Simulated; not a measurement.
# Collinear magnetic orders of 1 ML Ni on Cu(111), hcp site, 2 substrate layers

A self-consistent run ends on one state, which hangs on the start. Several orders of 1 ML Ni on Cu(111), hcp site, 2 substrate layers are therefore started and their energies compared.

Main program and level: unnamed code; PBE; plane-wave spin-polarised DFT, collinear, PAW, relaxation of atoms; PAW set soft_1.

## Step 1: Set-up

The cell holds 3 atoms: 2 Cu and 1 Ni. Cell: a = 2.556 Å, b = 2.556 Å, c = 18.127 Å, α = 90.0°, β = 90.0°, γ = 120.0°. pseudomorphic film on a typed substrate lattice, hard-sphere layer spacings, unrelaxed, 14 A of vacuum. Vacuum lies along c.

## Step 2: Coarse relaxation

The atoms that the input leaves free are moved downhill until their forces fall under the threshold; the cell stays fixed.

File input.yaml:

```yaml
crystal:
  lattice:
    - [2.556191, 0.0, 0.0]
    - [-1.278096, 2.213726, 0.0]
    - [0.0, 0.0, 18.127407]
  atoms:
    - { symbol: Cu, position: [0.0, 0.0, 0.386156] }
    - { symbol: Cu, position: [0.666667, 0.333333, 0.501292] }
    - { symbol: Ni, position: [0.0, 0.0, 0.613844], spin: 1.0 }
magnetization:
  spin_polarized: true
kpoints:
  mp_grid: { grid: [14, 14, 1] }
hamiltonian:
  xc: pbe
  pseudopotentials: { kind: paw, paw: { folder: soft_1 } }
scf:
  occupations: { method: fermi_dirac, width: 0.05 }
  lower_state_search: "off"
relax:
  adjacent_minimum: "off"
  f_tol: 0.05
  max_steps: 40
```

On the command line:

```
> dft run input.yaml --threads 4 --pin off --max-ram 8192MiB --backend cpu --events-out ev --progress --plain --runs-dir out
```

Numbers of over 12 decimals in the logs are rounded to 6 here.

The log of the run:

```text
Warning: the atoms were moved onto the symmetric positions of the space group found under crystal.symmetry.tolerance 1.0e-5 (fractional; no operation is sought that the atoms, as they stand in a round, miss by more than twice it, and no atom is moved by as much as it), and the run uses the moved positions. Before a round's move an operation carried an atom to 1.70e-6 Å from where it should land, the largest such dist [...]
Engine: dft, aarch64-unknown-linux-gnu
Pseudopotentials: kind: paw
Pseudopotential: Cu, paw, valence charge 19, recommended cutoff 420 eV (normal), soft_1/Cu.paw
Pseudopotential: Ni, paw, valence charge 18, recommended cutoff 420 eV (normal), soft_1/Ni.paw
Functional definition: PBE
  parameter kappa = 0.804
  parameter beta = 0.066725
  exchange = pbe_x(kappa = kappa, mu = beta*pi^2/3)
  correlation = pbe_c(beta = beta)
Crystal: 3 atoms, lattice volume = 102.578 Å³
Basis set: ecut = 420 eV, 2047 PW (Γ), exchange–correlation on 36×36×250 points (8 copies of the dense FFT grid, shifted against one another)
Bands: 35, of which v1, the nominal top of the filled ones, is band 28 counted from 1 (27 counted from 0)
Symmetry: 6 space group operations
Space group: P3m1 (ITA 156), of the structure as read, at distance tolerance 4.7e-5 Å
Magnetic group: BNS 156.49 (UNI 1279), of the structure as read, at distance tolerance 4.7e-5 Å
k-points: 24 of 196 (time reversal used)
Non-local potential: Cu, projectors of the file, l = 0: 3, l = 1: 2, l = 2: 3, l = 3: 1
Non-local potential: Ni, projectors of the file, l = 0: 3, l = 1: 2, l = 2: 3, l = 3: 1
PAW form: soft (Blöchl's): semilocal exchange-correlation on the pseudo side does not see the compensation charge
PAW one-centre angular grid: Cu, 590 points (default); XC on 64 Gauss nodes
PAW one-centre angular grid: Ni, 590 points (default); XC on 64 Gauss nodes
Initial density: superposition of atomic densities (neutral atoms: chi_scale 0, normalization atom)
Starting moments: Σ|m| = 1 μB on 1 of 3 sites
Initial wavefunctions: pseudopotential atomic-orbital guess
Functional: x = pbe(κ = 0.804, μ = 0.219515), c = pbe(β = 0.066725)
SCF iter   1: F=—  HF=-19095.485399 eV  |F-HF|=—  |Δ(HF+E_count)|=         —  Δρ=1.68e-1 (↑1.25e-1 ↓1.68e-1)  dr2=1.38e2  dr2_m=1.69e0  M=0.062 μB ∫|m|=0.101 μB  β_m=0.30  ethr=3.10e-3  ⟨swp⟩=8.6  Hψ=7875  notcnv=0  defer=5
preconditioner: auto → LDOS  [metal: Δε(μ)=0.023 eV  Ē_g=8.224 eV  σ=0.050 eV  W_gap=0.11  n_scr=14 (ndim 8)  ℏωp=20.7 eV  f_vac=0.590  D(μ)=6.54/eV (n_scr^D=84)]
spin=Collinear: LDOS preconditioning applied to the charge; magnetization (m = ρ↑ − ρ↓) channel mixes plain (no charge-response kernel on spin).
SCF iter   2: F=—  HF=-19090.224874 eV  |F-HF|=—  |Δ(HF+E_count)|=    5.26e0  Δρ=4.51e-2 (↑4.51e-2 ↓3.30e-2)  dr2=1.20e1  dr2_m=1.03e-1  M=0.387 μB ∫|m|=0.492 μB  β_m=0.30  ethr=3.10e-3  ⟨swp⟩=3.4  Hψ=4231  notcnv=0  defer=56
SCF iter   3: F=—  HF=-19089.106376 eV  |F-HF|=—  |Δ(HF+E_count)|=    1.12e0  Δρ=4.05e-2 (↑1.76e-2 ↓4.05e-2)  dr2=4.79e0  dr2_m=1.54e-1  M=0.318 μB ∫|m|=0.383 μB  β_m=0.30  ethr=3.10e-3  ⟨swp⟩=2.7  Hψ=3642  notcnv=0  defer=66
SCF iter   4: F=—  HF=-19088.939027 eV  |F-HF|=—  |Δ(HF+E_count)|=   1.67e-1  Δρ=1.35e-2 (↑1.35e-2 ↓1.27e-2)  dr2=5.21e-1  dr2_m=2.55e-3  M=0.421 μB ∫|m|=0.543 μB  β_m=1.00  ethr=3.10e-3  ⟨swp⟩=2.2  Hψ=2323  notcnv=0  defer=69
SCF iter   5: F=—  HF=-19088.895744 eV  |F-HF|=—  |Δ(HF+E_count)|=   4.33e-2  Δρ=7.29e-3 (↑5.93e-3 ↓7.29e-3)  dr2=2.13e-1  dr2_m=8.58e-4  M=0.419 μB ∫|m|=0.575 μB  β_m=1.00  ethr=9.30e-4  ⟨swp⟩=2.0  Hψ=2120  notcnv=0  defer=70
SCF iter   6: F=—  HF=-19088.912380 eV  |F-HF|=—  |Δ(HF+E_count)|=   1.66e-2  Δρ=5.57e-3 (↑3.90e-3 ↓5.57e-3)  dr2=6.39e-2  dr2_m=1.24e-3  M=0.412 μB ∫|m|=0.542 μB  β_m=0.30  ethr=3.81e-4  ⟨swp⟩=3.3  Hψ=2734  notcnv=0  defer=68
SCF iter   7: F=—  HF=-19088.912220 eV  |F-HF|=—  |Δ(HF+E_count)|=   1.60e-4  Δρ=1.54e-3 (↑1.36e-3 ↓1.54e-3)  dr2=9.43e-3  dr2_m=1.39e-5  M=0.416 μB ∫|m|=0.568 μB  β_m=1.00  ethr=1.14e-4  ⟨swp⟩=2.8  Hψ=2648  notcnv=0  defer=66
SCF iter   8: F=—  HF=-19088.912031 eV  |F-HF|=—  |Δ(HF+E_count)|=   1.89e-4  Δρ=6.73e-4 (↑6.73e-4 ↓5.26e-4)  dr2=9.95e-4  dr2_m=4.84e-5  M=0.414 μB ∫|m|=0.562 μB  β_m=0.30  ethr=1.68e-5  ⟨swp⟩=2.2  Hψ=2550  notcnv=0  defer=66
SCF iter   9: F=—  HF=-19088.912509 eV  |F-HF|=—  |Δ(HF+E_count)|=   4.78e-4  Δρ=5.28e-4 (↑1.54e-4 ↓5.28e-4)  dr2=3.35e-4  dr2_m=8.71e-5  M=0.414 μB ∫|m|=0.558 μB  β_m=0.30  ethr=1.78e-6  ⟨swp⟩=2.2  Hψ=2315  notcnv=0  defer=66
SCF iter  10: F=—  HF=-19088.912579 eV  |F-HF|=—  |Δ(HF+E_count)|=   6.97e-5  Δρ=2.65e-4 (↑1.59e-4 ↓2.65e-4)  dr2=2.95e-5  dr2_m=3.46e-5  M=0.414 μB ∫|m|=0.559 μB  β_m=0.30  ethr=1.12e-7  ⟨swp⟩=3.2  Hψ=6028  notcnv=0
[...]
spin-set hold released at iteration 12 (site moments contracting): the magnetisation degrees of freedom join the quasi-Newton model from the next iteration; the mixer history was flushed
[...]
SCF 1 converged in 14 iterations: F = -19088.912659 eV  dr2 = 5.44e-6
[...]
relax step   1: F+E_penalty+E_count = -19088.91265863 eV  Δ(F+E_penalty+E_count) = +0.000e0 eV  max|allowed force component| = 5.290e-2 eV/Å  Δτ_max = 0.0000 Å  (14 SCF iters, dr2 threshold 6.25e-5 eV, accepted)
[...]
Starting moments: Σ|m| = 1 μB on 1 of 3 sites; this step starts from the density that it was given
[...]
spin=Collinear: LDOS preconditioning applied to the charge; magnetization (m = ρ↑ − ρ↓) channel mixes plain (no charge-response kernel on spin).
[...]
SCF 2 converged in 8 iterations: F = -19088.912886 eV  dr2 = 2.78e-8
relax step   2: F+E_penalty+E_count = -19088.91288634 eV  Δ(F+E_penalty+E_count) = -2.277e-4 eV  max|allowed force component| = 3.009e-2 eV/Å  Δτ_max = 0.0038 Å  (8 SCF iters, accepted)
SCF converged after 8 iterations
Magnetization: 0.4135 μB (28.2068 up, 27.7932 down)
Absolute magnetization: 0.5589 μB (∫|ρ↑−ρ↓|, with the PAW one-centre terms)
Spin contamination: 0.0227 ħ² per cell (⟨S²⟩ above its minimum at these occupations)
Per-site moments (μB) at R_I (Å): [(-0.00920427, 1.053781), (-0.00828279, 1.037149), (0.479556, 1.037149)]
Free energy (F): -19088.912886 eV
Harris-Foulkes:  -19088.912886 eV  (|F-HF|=8.63e-9)
Internal energy: -19088.891233 eV  (E = F + TS)
E sigma→0 (E₀):  -19088.902060 eV
Entropy (-TS):   -0.021654 eV (-7.218 meV/atom)
Fermi energy:    2.397873 eV
--- Per-component energies (eV) ---
  E_band       = -1809.942306
  E_kinetic    = 860.198500
  E_local      = -80933.926608  (includes V_loc(G=0)·N_el)
  E_nonlocal   = 1667.893919
  E_hartree    = 39503.539149
  E_xc         = -247.727256
  E_vxc        = -319.479241  (∫ρ·V_xc dr)
  E_paw        = -5292.055679  (= ΣΔE_a)
  E_vpaw       = -2091.724867  (= ΣTr[D̂ρ^β])
  E_aug_tail   = 0.002845  (compensation charges beyond the density's cutoff)
  E_ewald      = 25353.183897
  E_smearing   = -0.021654  (= −TS)
  E_closure    = 0.000000  (closes the sum)
  Σ components = -19088.912886   (vs F -19088.912886, Δ=0.00e0)
--- Forces (eV/Å), atoms counted from 1 ---
  atom   1  Cu    -0.00000000     0.00000000     0.01031429
  atom   2  Cu     0.00000000    -0.00000000     0.01975679
  atom   3  Ni    -0.00000000    -0.00000000    -0.03009611
  max |Σ_I F_I| component: 2.50e-5 eV/Å
--- Relaxed structure (2 steps of the walk, 2 accepted, 0 SCFs on fresh bases) ---
  F+E_penalty+E_count = -19088.91288634 eV   max|allowed force component| = 3.009e-2 eV/Å
  atoms:
    - { symbol: Cu, position: [2.0600776403063662e-17, 1.2212521431193315e-17, 0.386313] }
    - { symbol: Cu, position: [0.666667, 0.333333, 0.501343] }
    - { symbol: Ni, position: [2.0505275990246913e-17, 1.2499022719457483e-17, 0.613637] }
```

Wall time 10 s (4 threads of Arm Neoverse V1, shared host); peak memory 0.46 GiB; 40 s of CPU time.

No atom moved by 0.005 Å in the relaxation.

## Step 3: Relaxing the structure

input.yaml, the sections that differ from step 2:

```yaml
crystal:
  lattice:
    - [2.5561908, 2.9e-07, 0.0]
    - [-1.27809565, 2.21372603, 0.0]
    - [0.0, 0.0, 18.127407]
  atoms:
    - { symbol: Cu, position: [0.0, 0.0, 0.38631262] }
    - { symbol: Cu, position: [0.66666667, 0.33333333, 0.50134266] }
    - { symbol: Ni, position: [0.0, 0.0, 0.61363673], spin: 1.0 }
kpoints:
  mp_grid: { grid: [20, 20, 1] }
relax:
  adjacent_minimum: "off"
  f_tol: 0.01
  max_steps: 60
# magnetization, hamiltonian, scf: as in step 2
```

The log of the run:

```text
[...]
Crystal: 3 atoms, lattice volume = 102.578 Å³
Basis set: ecut = 420 eV, 2047 PW (Γ), exchange–correlation on 36×36×250 points (8 copies of the dense FFT grid, shifted against one another)
Bands: 35, of which v1, the nominal top of the filled ones, is band 28 counted from 1 (27 counted from 0)
Symmetry: 6 space group operations
[...]
k-points: 44 of 400 (time reversal used)
[...]
Starting moments: Σ|m| = 1 μB on 1 of 3 sites
[...]
SCF iter   1: F=—  HF=-19095.488196 eV  |F-HF|=—  |Δ(HF+E_count)|=         —  Δρ=1.68e-1 (↑1.25e-1 ↓1.68e-1)  dr2=1.37e2  dr2_m=1.69e0  M=0.056 μB ∫|m|=0.100 μB  β_m=0.30  ethr=3.10e-3  ⟨swp⟩=8.6  Hψ=14619  notcnv=0  defer=10
[...]
SCF iter  17: F=-19088.902155 eV  HF=-19088.902155 eV  |F-HF|=6.13e-8  |Δ(HF+E_count)|=   1.84e-6  Δρ=1.93e-5 (↑1.89e-5 ↓1.93e-5)  dr2=1.08e-6  dr2_m=3.06e-8  M=0.401 μB ∫|m|=0.506 μB  ethr=4.46e-9  ⟨swp⟩=3.0  Hψ=11584  notcnv=0
SCF 1 converged in 17 iterations: F = -19088.902155 eV  dr2 = 1.08e-6
[...]
relax step   1: F+E_penalty+E_count = -19088.90215516 eV  Δ(F+E_penalty+E_count) = +0.000e0 eV  max|allowed force component| = 4.508e-2 eV/Å  Δτ_max = 0.0000 Å  (17 SCF iters, dr2 threshold 2.50e-6 eV, accepted)
[...]
relax step   2: F+E_penalty+E_count = -19088.90231690 eV  Δ(F+E_penalty+E_count) = -1.617e-4 eV  max|allowed force component| = 2.510e-2 eV/Å  Δτ_max = 0.0032 Å  (9 SCF iters, dr2 threshold 1.27e-7 eV, accepted)
[...]
relax step   3: F+E_penalty+E_count = -19088.90238864 eV  Δ(F+E_penalty+E_count) = -7.174e-5 eV  max|allowed force component| = 5.239e-5 eV/Å  Δτ_max = 0.0040 Å  (9 SCF iters, accepted)
SCF converged after 9 iterations
Magnetization: 0.3978 μB (28.1989 up, 27.8011 down)
Absolute magnetization: 0.5068 μB (∫|ρ↑−ρ↓|, with the PAW one-centre terms)
[...]
Per-site moments (μB) at R_I (Å): [(0.00300664, 1.052466), (-0.00276846, 1.034210), (0.434888, 1.034210)]
Free energy (F): -19088.902389 eV
[...]
Internal energy: -19088.879120 eV  (E = F + TS)
E sigma→0 (E₀):  -19088.890755 eV
Entropy (-TS):   -0.023268 eV (-7.756 meV/atom)
Fermi energy:    2.403272 eV
[...]
--- Forces (eV/Å), atoms counted from 1 ---
  atom   1  Cu    -0.00000000     0.00000000     0.00008582
  atom   2  Cu     0.00000000    -0.00000000    -0.00001876
  atom   3  Ni    -0.00000000     0.00000000     0.00003383
  max |Σ_I F_I| component: 1.01e-4 eV/Å
--- Relaxed structure (3 steps of the walk, 3 accepted, 0 SCFs on fresh bases) ---
  F+E_penalty+E_count = -19088.90238864 eV   max|allowed force component| = 5.239e-5 eV/Å
  atoms:
    - { symbol: Cu, position: [2.0559685587593057e-17, -6.167905695141815e-17, 0.386618] }
    - { symbol: Cu, position: [0.666667, 0.333333, 0.501433] }
    - { symbol: Ni, position: [2.055968558759305e-17, -6.167905699308489e-17, 0.613241] }
```

Wall time 26 s (4 threads); peak memory 0.54 GiB.

Relaxation path:

| step | energy less that of the first step (eV) | largest force component (eV/Å) |
| --- | --- | --- |
| 1 | 0.0000 | 0.0451 |
| 2 | -0.0002 | 0.0251 |
| 3 | -0.0002 | 0.0001 |

Forces are held to the 6 operations that the run works with; a distortion that breaks them can't arise in this run.

The relaxed structure:

```xyz
3
Lattice="2.5562 0.0000 0.0000 -1.2781 2.2137 0.0000 0.0000 0.0000 18.1274" Properties=species:S:1:pos:R:3
Cu    0.0000    0.0000    7.0084
Cu    1.2781    0.7379    9.0897
Ni    0.0000    0.0000   11.1165
```

[end of part 1 of 2]

[Logs and program files are shortened in this print: banners, set-up blocks, solver, clock and traceback lines can be left out without a mark of their own.]

[Logs are printed without paths, hosts, clocks, repeated set-up lines and the standing remarks that a program may print on its own settings, such as how far it seeks lower states.]

[Hosts, paths, dates, database ids (printed as entryN), source tags and the programs' standing remarks are cut or masked in the printed files.]

[Where a cell is said to come from a database of computed structures, the database is the Materials Project.]
